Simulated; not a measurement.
Computed results, one entry a study.

## Simulated STM of Ni monolayer on Ti(0001), started ferromagnetic

The cell holds 10 atoms: 8 Ti and 2 Ni. Cell: a = 5.900 Å, b = 2.950 Å, c = 26.053 Å, α = 90.0°, β = 90.0°, γ = 60.0°. Vacuum lies along c.

| Quantity | Value |
| --- | --- |
| method | plane-wave DFT, PBE, built-in PAW; Tersoff-Hamann images (and 3 further levels or steps) |
| program | unnamed code |
| settings of one run | cutoff 420 eV, 12×24×1 k-mesh, Fermi-Dirac occupations, smearing width 0.05 eV, collinear spin, surface Ni monolayer on Ti(0001), started ferromagnetic, biases (-0.1, -0.5, -1, 0.1, 0.5, 1) V, heights (3, 5) Å, PAW set soft 2, starting moments 0 0 0 0 0 0 0 0 3 3 μB |
| cost | 6 runs, 68 min in all on 8 threads of Arm Neoverse V2, shared host (the runs of this entry) |
| notes | The run is spin-polarised, with a total moment of -1.87 μB a cell (absolute 2.38). The program’s warnings: given moment on shells, look outside group and minimisation memory short. Windows of 0.1 eV or less hold few states of the mesh, so their images are sensitive to sampling. The in-plane cell was held at the value typed in, not relaxed. |
| work function | 4.20 eV |
| filled states, sample bias -0.1 V, setpoint the mean density at 3 Å | corrugation 0.071 Å, highest over Ni |
| filled states, sample bias -0.1 V, setpoint the mean density at 5 Å | corrugation 0.0044 Å, too flat to name a site |
| filled states, sample bias -0.5 V, setpoint the mean density at 3 Å | corrugation 0.098 Å, highest over Ni |
| filled states, sample bias -0.5 V, setpoint the mean density at 5 Å | corrugation 0.0079 Å, too flat to name a site |
| filled states, sample bias -1 V, setpoint the mean density at 3 Å | corrugation 0.091 Å, highest over Ni |
| filled states, sample bias -1 V, setpoint the mean density at 5 Å | corrugation 0.0052 Å, too flat to name a site |
| empty states, sample bias +0.1 V, setpoint the mean density at 3 Å | corrugation 0.038 Å, highest over Ni |
| empty states, sample bias +0.1 V, setpoint the mean density at 5 Å | corrugation 0.0072 Å, too flat to name a site |
| empty states, sample bias +0.5 V, setpoint the mean density at 3 Å | corrugation 0.055 Å, highest over Ni |
| empty states, sample bias +0.5 V, setpoint the mean density at 5 Å | corrugation 0.0014 Å, too flat to name a site |
| empty states, sample bias +1 V, setpoint the mean density at 3 Å | corrugation 0.047 Å, highest over Ni |
| empty states, sample bias +1 V, setpoint the mean density at 5 Å | corrugation 0.0017 Å, too flat to name a site |

The bright spots lie over Ni in the filled states and over Ni in the empty states, with corrugations from 0.0014 to 0.098 Å. Between 3 and 5 Å the density falls as exp(−2κz) with κ from 1.01 to 1.20 Å⁻¹, so the current drops by a factor of 7.5 to 11 per ångström.

[Hosts, paths, dates, database ids (printed as entryN), source tags and the programs' standing remarks are cut or masked in the printed files.]
